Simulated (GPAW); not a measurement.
**Hf2COS MXene monolayer: work function by functional and basis**

How far do functional and basis move the work function of Hf2COS MXene monolayer?

Calculated with GPAW 26.7.0; GPAW, PAW setups; layer in a repeated cell with vacuum, relaxation of atoms and in-plane cell, in the first sound run; inputs show where later runs differ.

## 1. The starting structure

The cell holds 5 atoms: 1 S, 2 Hf, 1 C and 1 O. Its edges and angles: a = 3.289 Å, b = 3.289 Å, c = 19.587 Å, α = 90.0°, β = 90.0°, γ = 120.0°. Vacuum lies along c.

## 2. Relaxation

The atoms are relaxed first, since the surface dipole, and with it the work function, follows the positions of the outer layers.

The input, run.py:

```python
import json
import numpy as np
from ase import Atoms
from ase.filters import FrechetCellFilter
from ase.optimize import BFGS
from gpaw import GPAW, PW

slab = Atoms(
    ['S', 'Hf', 'C', 'Hf', 'O'],
    positions=[
        [-0.00000, 1.89891, 7.00000],
        [1.64450, 0.94945, 8.81240],
        [0.00000, 0.00000, 10.11015],
        [-0.00000, 1.89891, 11.40790],
        [1.64450, 0.94945, 12.58662]],
    cell=[[3.289, 0.0, 0.0], [-1.6445, 2.84836, 0.0], [0.0, 0.0, 19.5866]],
    pbc=[True, True, True])

slab.calc = GPAW(mode=PW(600), xc='PBE', kpts={'size': (12, 12, 1), 'gamma': True},
                 occupations={'name': 'fermi-dirac', 'width': 0.05}, nbands='160%',
                 convergence={'density': 1e-05}, maxiter=200,
                 symmetry={'tolerance': 1e-3}, txt='slab.txt')
result = {}
# The in-plane cell is free; stress needs a cell that repeats along all three vectors
path = []
opt = BFGS(FrechetCellFilter(slab, mask=[1, 1, 0, 0, 0, 1]), maxstep=0.2)
opt.attach(lambda: path.append((slab.get_potential_energy(), slab.positions.tolist(), slab.get_forces().tolist())))
result['relaxed'] = bool(opt.run(fmax=0.02, steps=45))
result['path'] = path
result['cell'] = slab.cell.tolist()
print('in-plane lattice', slab.cell.cellpar().round(4)[[0, 1, 5]])
energy = slab.get_potential_energy()
fermi = slab.calc.get_fermi_level()
v = slab.calc.get_electrostatic_potential().mean((0, 1)) - fermi
n = slab.calc.get_pseudo_density().mean((0, 1))
L = slab.cell[2, 2]
z = np.arange(len(v)) * L / len(v)
low, high = slab.positions[:, 2].min(), slab.positions[:, 2].max()
below, above = np.interp([low - 4.8, high + 4.8], z, v)
slopes = [np.interp(x, z, np.gradient(v, z)) for x in (low - 4.8, high + 4.8)]
eps = np.array([[slab.calc.get_eigenvalues(k, s) for k in range(len(slab.calc.get_ibz_k_points()))]
                for s in range(slab.calc.get_number_of_spins())]) - fermi
top, bottom = eps[eps < 0].max(), eps[eps > 0].min()
dipole = slab.get_dipole_moment()[2]
print(f'energy {energy:.4f} eV, Fermi level {fermi:.4f} eV, dipole {dipole:.5f} e A')
print(f'potential 4.8 A off the faces, from the Fermi level: lower {below:.4f} eV, upper {above:.4f} eV')
print(f'slope of the potential there: lower {slopes[0]:.5f}, upper {slopes[1]:.5f} eV/A')
print(f'nearest levels on the mesh: {top:.4f} and {bottom:.4f} eV')
print('magnetic moment', round(slab.get_magnetic_moment(), 3))
result.update(energy=energy, fermi=fermi, dipole=dipole, below=below, above=above, slopes=slopes, edges=[top, bottom],
              z=z.tolist(), v=v.tolist(), n=n.tolist(), positions=slab.positions.tolist(),
              forces=slab.get_forces(apply_constraint=False).tolist(), moments=slab.get_magnetic_moments().tolist())
json.dump(result, open('result.json', 'w'))
```

On the command line:

```bash
OMP_NUM_THREADS=1 OPENBLAS_NUM_THREADS=1 python run.py
```

The log of the run:

```text
Step          Energy          fmax
BFGS:    0      -41.400031        4.287720
BFGS:    1      -41.782963        2.016437
BFGS:    2      -41.955221        0.653164
BFGS:    3      -41.970046        0.498251
BFGS:    4      -42.037398        0.498190
BFGS:    5      -42.049791        0.399902
BFGS:    6      -42.065645        0.108263
BFGS:    7      -42.066665        0.056527
BFGS:    8      -42.067132        0.045720
BFGS:    9      -42.067891        0.033882
BFGS:   10      -42.068407        0.021185
BFGS:   11      -42.068513        0.008683
in-plane lattice [  3.3434   3.3434 120.    ]
energy -42.0660 eV, Fermi level 0.1482 eV, dipole 0.11056 e A
potential 4.8 A off the faces, from the Fermi level: lower 5.6169 eV, upper 5.1117 eV
slope of the potential there: lower 0.10551, upper 0.10605 eV/A
nearest levels on the mesh: -0.1200 and 0.0170 eV
magnetic moment 0.0
```

The job ended after 6.9 min (1 thread of AMD EPYC 9B14 (Zen 4), shared host; peak memory 0.46 GiB).

This step gave:

| Property | Result |
| --- | --- |
| dipole along the normal | 0.1106 e·Å |
| levels nearest the Fermi level on the mesh | -0.1200, 0.01701 eV from the Fermi level |

The electrostatic potential energy of an electron (without an applied field's), less the Fermi level, planar mean oscillates, so the rows of the table below give means over windows of 1 Å about each position, cut where the curve ends. Its maxima inside the range that stand out by 2 % of the span (Å: eV): 7.9: -5.09, 9.6: -5.83, 10.6: -5.28. Its minima: 7.2: -16.1, 8.7: -20.5, 10.1: -9.53, 11.5: -21.1.

The electrostatic potential energy of an electron (without an applied field's), less the Fermi level, planar mean by z; means over each step:

```tsv
z (Å)	electrostatic potential energy of an electron (without an applied field's), less the Fermi level, planar mean (eV)
0	5.39
1	5.47
2	5.58
3	5.68
4	5.79
5	5.83
6	4.37
7	-9.67
8	-8.53
9	-15.5
10	-7.38
11	-12.4
12	-15.4
13	0.116
14	4.62
15	4.87
16	4.99
17	5.09
18	5.20
19	5.30
```

Pseudo valence density, planar mean against z:

```tsv
z (Å)	pseudo valence density, planar mean (e/Å³)
4.0	1.1e-4
4.5	5.2e-4
5.0	0.00256
5.5	0.0130
6.0	0.0641
6.5	0.243
7.0	0.380
7.5	0.458
8.0	0.430
8.5	0.838
9.0	0.907
9.5	0.470
10.0	0.469
10.5	0.437
11.0	0.582
11.5	1.10
12.0	0.854
12.5	0.766
13.0	0.215
13.5	0.0345
14.0	0.00589
14.5	0.00111
15.0	2.2e-4
15.5	4.3e-5
```

The relaxation lowered the energy of the cell by 0.671 eV (energies extrapolated to zero smearing; the optimiser's log prints free energies). The largest force left on a free atom is 0.0087 eV/Å.

## 3. The slab's potential

The work function is the vacuum plateau of the electrostatic potential less the Fermi level; a dipole layer lets the two faces have plateaus of their own.

This step: GPAW, PAW setups; slab in vacuum (GPAW 26.7.0).

The cell differs from the one that the last finished run ended in (c 19.587 → 19.211 Å).

Edit run.py of step 2 so:

```diff
@@ -3,4 +3,2 @@
 from ase import Atoms
-from ase.filters import FrechetCellFilter
-from ase.optimize import BFGS
 from gpaw import GPAW, PW
@@ -10,23 +8,16 @@
     positions=[
-        [-0.00000, 1.89891, 7.00000],
-        [1.64450, 0.94945, 8.81240],
-        [0.00000, 0.00000, 10.11015],
-        [-0.00000, 1.89891, 11.40790],
-        [1.64450, 0.94945, 12.58662]],
-    cell=[[3.289, 0.0, 0.0], [-1.6445, 2.84836, 0.0], [0.0, 0.0, 19.5866]],
-    pbc=[True, True, True])
+        [-0.00000, 1.93033, 7.00000],
+        [1.67171, 0.96516, 8.59983],
+        [-0.00000, -0.00000, 9.92444],
+        [-0.00000, 1.93033, 11.30779],
+        [1.67171, 0.96516, 12.21068]],
+    cell=[[3.34342, 0.0, 0.0], [-1.67171, 2.89549, 0.0], [0.0, 0.0, 19.2107]],
+    pbc=[True, True, False])
 
-slab.calc = GPAW(mode=PW(600), xc='PBE', kpts={'size': (12, 12, 1), 'gamma': True},
+slab.calc = GPAW(mode=PW(500), xc='PBE', kpts={'size': (12, 12, 1), 'gamma': True},
                  occupations={'name': 'fermi-dirac', 'width': 0.05}, nbands='160%',
                  convergence={'density': 1e-05}, maxiter=200,
+                 poissonsolver={'dipolelayer': 'xy'},
                  symmetry={'tolerance': 1e-3}, txt='slab.txt')
 result = {}
-# The in-plane cell is free; stress needs a cell that repeats along all three vectors
-path = []
-opt = BFGS(FrechetCellFilter(slab, mask=[1, 1, 0, 0, 0, 1]), maxstep=0.2)
-opt.attach(lambda: path.append((slab.get_potential_energy(), slab.positions.tolist(), slab.get_forces().tolist())))
-result['relaxed'] = bool(opt.run(fmax=0.02, steps=45))
-result['path'] = path
-result['cell'] = slab.cell.tolist()
-print('in-plane lattice', slab.cell.cellpar().round(4)[[0, 1, 5]])
 energy = slab.get_potential_energy()
```

The log of the run:

```text
energy -41.7100 eV, Fermi level 0.2726 eV, dipole 0.07349 e A
potential 4.8 A off the faces, from the Fermi level: lower 6.0288 eV, upper 4.6525 eV
slope of the potential there: lower 0.00008, upper 0.00031 eV/A
nearest levels on the mesh: -0.1144 and 0.0154 eV
magnetic moment 0.0
```

It took 42 s on 1 thread; peak memory 0.26 GiB.

This step gave:

- dipole along the normal: 0.07349 e·Å
- levels nearest the Fermi level on the mesh: -0.1144, 0.01538 eV from the Fermi level
- upper work function: 4.653 eV
- lower work function: 6.029 eV

The electrostatic potential energy of an electron (without an applied field's), less the Fermi level, planar mean oscillates, so the rows of the table below give means over windows of 1 Å about each position, cut where the curve ends. Its maxima inside the range that stand out by 2 % of the span (Å: eV): 2.3: 6.03, 7.7: -5.08, 9.5: -5.81, 10.4: -5.28. Its minima: 7.0: -16.1, 8.6: -20.4, 9.9: -9.58, 11.3: -21.2.

Table of electrostatic potential energy of an electron (without an applied field's), less the Fermi level, planar mean by z; means over each step:

z (Å), electrostatic potential energy of an electron (without an applied field's), less the Fermi level, planar mean (eV) and a bar from the least value:
```
        0        5.8 ##############################
        1        6.0 ##############################
        2        6.0 ##############################
        3        6.0 ##############################
        4        6.0 ##############################
        5        5.9 ##############################
        6        3.2 ##########################
        7      -10.9 ######
        8      -10.3 #######
        9      -13.4 ##
       10       -7.3 ###########
       11      -15.1 
       12      -13.1 ###
       13        2.1 ########################
       14        4.6 ############################
       15        4.6 ############################
       16        4.7 ############################
       17        4.7 ############################
       18        4.7 ############################
       19        4.8 ############################
```

Pseudo valence density, planar mean against z:

```tsv
z (Å)	pseudo valence density, planar mean (e/Å³)
0.00	0
0.58	0
0.96	0
1.54	0
2.11	0
2.50	1.9e-6
3.07	9.6e-6
3.65	5.6e-5
4.03	1.9e-4
4.61	0.00120
5.19	0.00781
5.57	0.0274
6.15	0.159
6.72	0.388
7.11	0.403
7.68	0.422
8.26	0.750
8.64	1.07
9.22	0.499
9.80	0.469
10.37	0.430
10.76	0.519
11.33	1.12
11.91	0.846
12.29	0.807
12.87	0.175
13.45	0.0219
13.83	0.00582
14.41	8.5e-4
14.98	1.3e-4
15.37	4.1e-5
15.94	7.5e-6
16.52	1.7e-6
16.91	0
17.48	0
18.06	0
18.44	0
19.02	0
```

Force by atom:

```tsv
atom	x (eV/Å)	y (eV/Å)	z (eV/Å)	size
S1	0.0000	0.0000	0.0124	0.0124
Hf2	0.0000	0.0000	-0.0272	0.0272
C3	0.0000	0.0000	0.0363	0.0363
Hf4	0.0000	0.0000	-0.0681	0.0681
O5	0.0000	0.0000	0.0859	0.0859
```

The potential is flat to 3.1e-4 eV/Å where it is read, so the vacuum is wide enough.

## 4. Self-consistent run: xc = "revPBE"

The same geometry under revPBE, to see how far the functional moves the levels against the vacuum.

Edit run.py of step 3 so:

```diff
@@ -16,3 +16,3 @@
 
-slab.calc = GPAW(mode=PW(500), xc='PBE', kpts={'size': (12, 12, 1), 'gamma': True},
+slab.calc = GPAW(mode=PW(500), xc='revPBE', kpts={'size': (12, 12, 1), 'gamma': True},
                  occupations={'name': 'fermi-dirac', 'width': 0.05}, nbands='160%',
```

The log of the run:

```text
energy -40.0527 eV, Fermi level 0.3887 eV, dipole 0.07711 e A
potential 4.8 A off the faces, from the Fermi level: lower 5.9345 eV, upper 4.4905 eV
slope of the potential there: lower 0.00008, upper 0.00031 eV/A
nearest levels on the mesh: -0.1284 and 0.0189 eV
magnetic moment 0.0
```

The job ended after 42 s (1 thread; peak memory 0.26 GiB).

Numbers from this step:

```yaml
dipole_along_the_normal: 0.07711 e·Å
levels_nearest_the_fermi_level_on_the_mesh: -0.1284, 0.01888 eV from the Fermi level
upper_work_function: 4.490 eV
lower_work_function: 5.934 eV
```

The electrostatic potential energy of an electron (without an applied field's), less the Fermi level, planar mean oscillates, so the rows of the table below give means over windows of 1 Å about each position, cut where the curve ends. Its maxima inside the range that stand out by 2 % of the span (Å: eV): 1.9: 5.93, 7.7: -5.16, 9.5: -5.90, 10.4: -5.38. Its minima: 7.0: -16.1, 8.6: -20.5, 9.9: -9.68, 11.3: -21.3.

Electrostatic potential energy of an electron (without an applied field's), less the Fermi level, planar mean against z; means over each step:

z (Å), electrostatic potential energy of an electron (without an applied field's), less the Fermi level, planar mean (eV) and a bar from the least value:
```
        0        5.7 ##############################
        1        5.9 ##############################
        2        5.9 ##############################
        3        5.9 ##############################
        4        5.9 ##############################
        5        5.8 ##############################
        6        3.2 ##########################
        7      -11.0 ######
        8      -10.4 #######
        9      -13.5 ##
       10       -7.4 ###########
       11      -15.2 
       12      -13.2 ###
       13        1.9 ########################
       14        4.4 ############################
       15        4.5 ############################
       16        4.5 ############################
       17        4.5 ############################
       18        4.5 ############################
       19        4.6 ############################
```

Pseudo valence density, planar mean against z:

z (Å), pseudo valence density, planar mean (e/Å³) and a bar:
```
        3       0.00 
        4       0.00 
        5       0.00 
        6       0.11 ####
        7       0.38 #############
        8       0.50 #################
        9       0.69 ########################
       10       0.47 ################
       11       0.79 ############################
       12       0.86 ##############################
       13       0.12 ####
       14       0.00 
       15       0.00 
       16       0.00
```

Force by atom:

```tsv
atom	x (eV/Å)	y (eV/Å)	z (eV/Å)	size
S1	0.000	0.000	-0.148	0.148
Hf2	0.000	0.000	-0.057	0.057
C3	0.000	0.000	0.050	0.050
Hf4	0.000	0.000	-0.114	0.114
O5	0.000	0.000	0.321	0.321
```

The upper face's work function is 4.490 eV, against 4.653 eV in the first plane-wave PBE run at this geometry.

## 5. Self-consistent run: xc = "LDA"

The same geometry under LDA, to see how far the functional moves the levels against the vacuum.

Edit run.py of step 4 so:

```diff
@@ -16,3 +16,3 @@
 
-slab.calc = GPAW(mode=PW(500), xc='revPBE', kpts={'size': (12, 12, 1), 'gamma': True},
+slab.calc = GPAW(mode=PW(500), xc='LDA', kpts={'size': (12, 12, 1), 'gamma': True},
                  occupations={'name': 'fermi-dirac', 'width': 0.05}, nbands='160%',
```

The log of the run:

```text
energy -45.7246 eV, Fermi level -0.0742 eV, dipole 0.06305 e A
potential 4.8 A off the faces, from the Fermi level: lower 6.2672 eV, upper 5.0861 eV
slope of the potential there: lower 0.00009, upper 0.00031 eV/A
nearest levels on the mesh: -0.0011 and 0.0489 eV
magnetic moment 0.0
```

The job ended after 42 s (1 thread; peak memory 0.26 GiB).

This step gave:

```yaml
dipole_along_the_normal: 0.06305 e·Å
levels_nearest_the_fermi_level_on_the_mesh: -0.001102, 0.04893 eV from the Fermi level
upper_work_function: 5.086 eV
lower_work_function: 6.267 eV
```

The upper face's work function is 5.086 eV, against 4.653 eV in the first plane-wave PBE run at this geometry.

## 6. Self-consistent run: xc = "RPBE"

The same geometry under RPBE, to see how far the functional moves the levels against the vacuum.

Edit run.py of step 5 so:

```diff
@@ -16,3 +16,3 @@
 
-slab.calc = GPAW(mode=PW(500), xc='LDA', kpts={'size': (12, 12, 1), 'gamma': True},
+slab.calc = GPAW(mode=PW(500), xc='RPBE', kpts={'size': (12, 12, 1), 'gamma': True},
                  occupations={'name': 'fermi-dirac', 'width': 0.05}, nbands='160%',
```

The log of the run:

```text
energy -39.7634 eV, Fermi level 0.4075 eV, dipole 0.07806 e A
potential 4.8 A off the faces, from the Fermi level: lower 5.9349 eV, upper 4.4733 eV
slope of the potential there: lower 0.00008, upper 0.00031 eV/A
nearest levels on the mesh: -0.1342 and 0.0204 eV
magnetic moment 0.0
```

It took 42 s on 1 thread; peak memory 0.26 GiB.

This step gave:

- dipole along the normal: 0.07806 e·Å
- levels nearest the Fermi level on the mesh: -0.1342, 0.02037 eV from the Fermi level
- upper work function: 4.473 eV
- lower work function: 5.935 eV

The upper face's work function is 4.473 eV, against 4.653 eV in the first plane-wave PBE run at this geometry.

## 7. OptPBE vdW: xc = "optPBE-vdW"

The same geometry under optPBE-vdW, to see how far the functional moves the levels against the vacuum (the van der Waals functionals take revPBE setups).

Edit run.py of step 6 so:

```diff
@@ -16,3 +16,3 @@
 
-slab.calc = GPAW(mode=PW(500), xc='RPBE', kpts={'size': (12, 12, 1), 'gamma': True},
+slab.calc = GPAW(mode=PW(500), xc='optPBE-vdW', kpts={'size': (12, 12, 1), 'gamma': True},
                  occupations={'name': 'fermi-dirac', 'width': 0.05}, nbands='160%',
```

The log of the run:

```text
energy -85.3012 eV, Fermi level 0.1491 eV, dipole 0.07343 e A
potential 4.8 A off the faces, from the Fermi level: lower 6.2302 eV, upper 4.8552 eV
slope of the potential there: lower 0.00006, upper 0.00032 eV/A
nearest levels on the mesh: -0.1502 and 0.0252 eV
magnetic moment 0.0
```

Run time: 54 s. Hardware: 1 thread; peak memory 0.43 GiB.

This step gave:

- dipole along the normal: 0.07343 e·Å
- levels nearest the Fermi level on the mesh: -0.1502, 0.02519 eV from the Fermi level
- upper work function: 4.855 eV
- lower work function: 6.230 eV

The upper face's work function is 4.855 eV, against 4.653 eV in the first plane-wave PBE run at this geometry.

## 8. Self-consistent run: xc = "vdW-DF2"

The same geometry under vdW-DF2, to see how far the functional moves the levels against the vacuum (the van der Waals functionals take revPBE setups).

Edit run.py of step 7 so:

```diff
@@ -16,3 +16,3 @@
 
-slab.calc = GPAW(mode=PW(500), xc='optPBE-vdW', kpts={'size': (12, 12, 1), 'gamma': True},
+slab.calc = GPAW(mode=PW(500), xc='vdW-DF2', kpts={'size': (12, 12, 1), 'gamma': True},
                  occupations={'name': 'fermi-dirac', 'width': 0.05}, nbands='160%',
```

The log of the run:

```text
energy -376.6842 eV, Fermi level 0.1226 eV, dipole 0.07212 e A
potential 4.8 A off the faces, from the Fermi level: lower 6.3477 eV, upper 4.9969 eV
slope of the potential there: lower 0.00000, upper 0.00038 eV/A
nearest levels on the mesh: -0.2096 and 0.0396 eV
magnetic moment 0.0
```

The job ended after 64 s (1 thread; peak memory 0.43 GiB).

Numbers from this step:

* dipole along the normal: 0.07212 e·Å
* levels nearest the Fermi level on the mesh: -0.2096, 0.03956 eV from the Fermi level
* upper work function: 4.997 eV
* lower work function: 6.348 eV

The electrostatic potential energy of an electron (without an applied field's), less the Fermi level, planar mean oscillates, so the rows of the table below give means over windows of 1 Å about each position, cut where the curve ends. Its maxima inside the range that stand out by 2 % of the span (Å: eV): 1.9: 6.35, 7.7: -5.25, 9.5: -5.99, 10.4: -5.47. Its minima: 7.0: -16.0, 8.6: -20.8, 9.9: -9.70, 11.3: -21.6.

Electrostatic potential energy of an electron (without an applied field's), less the Fermi level, planar mean against z; means over each step:

```tsv
z (Å)	electrostatic potential energy of an electron (without an applied field's), less the Fermi level, planar mean (eV)
0	6.09
1	6.35
2	6.35
3	6.35
4	6.34
5	6.21
6	3.43
7	-10.9
8	-10.6
9	-13.7
10	-7.41
11	-15.4
12	-13.2
13	2.25
14	4.89
15	4.99
16	5.00
17	5.00
18	5.00
19	5.12
```

The upper face's work function is 4.997 eV, against 4.653 eV in the first plane-wave PBE run at this geometry.

(Continued in part 2 of 2.)

[Logs are printed without paths, hosts, clocks, repeated set-up lines and the standing remarks that a program may print on its own settings, such as how far it seeks lower states.]

[Hosts, paths, dates, database ids (printed as entryN), source tags and the programs' standing remarks are cut or masked in the printed files.]
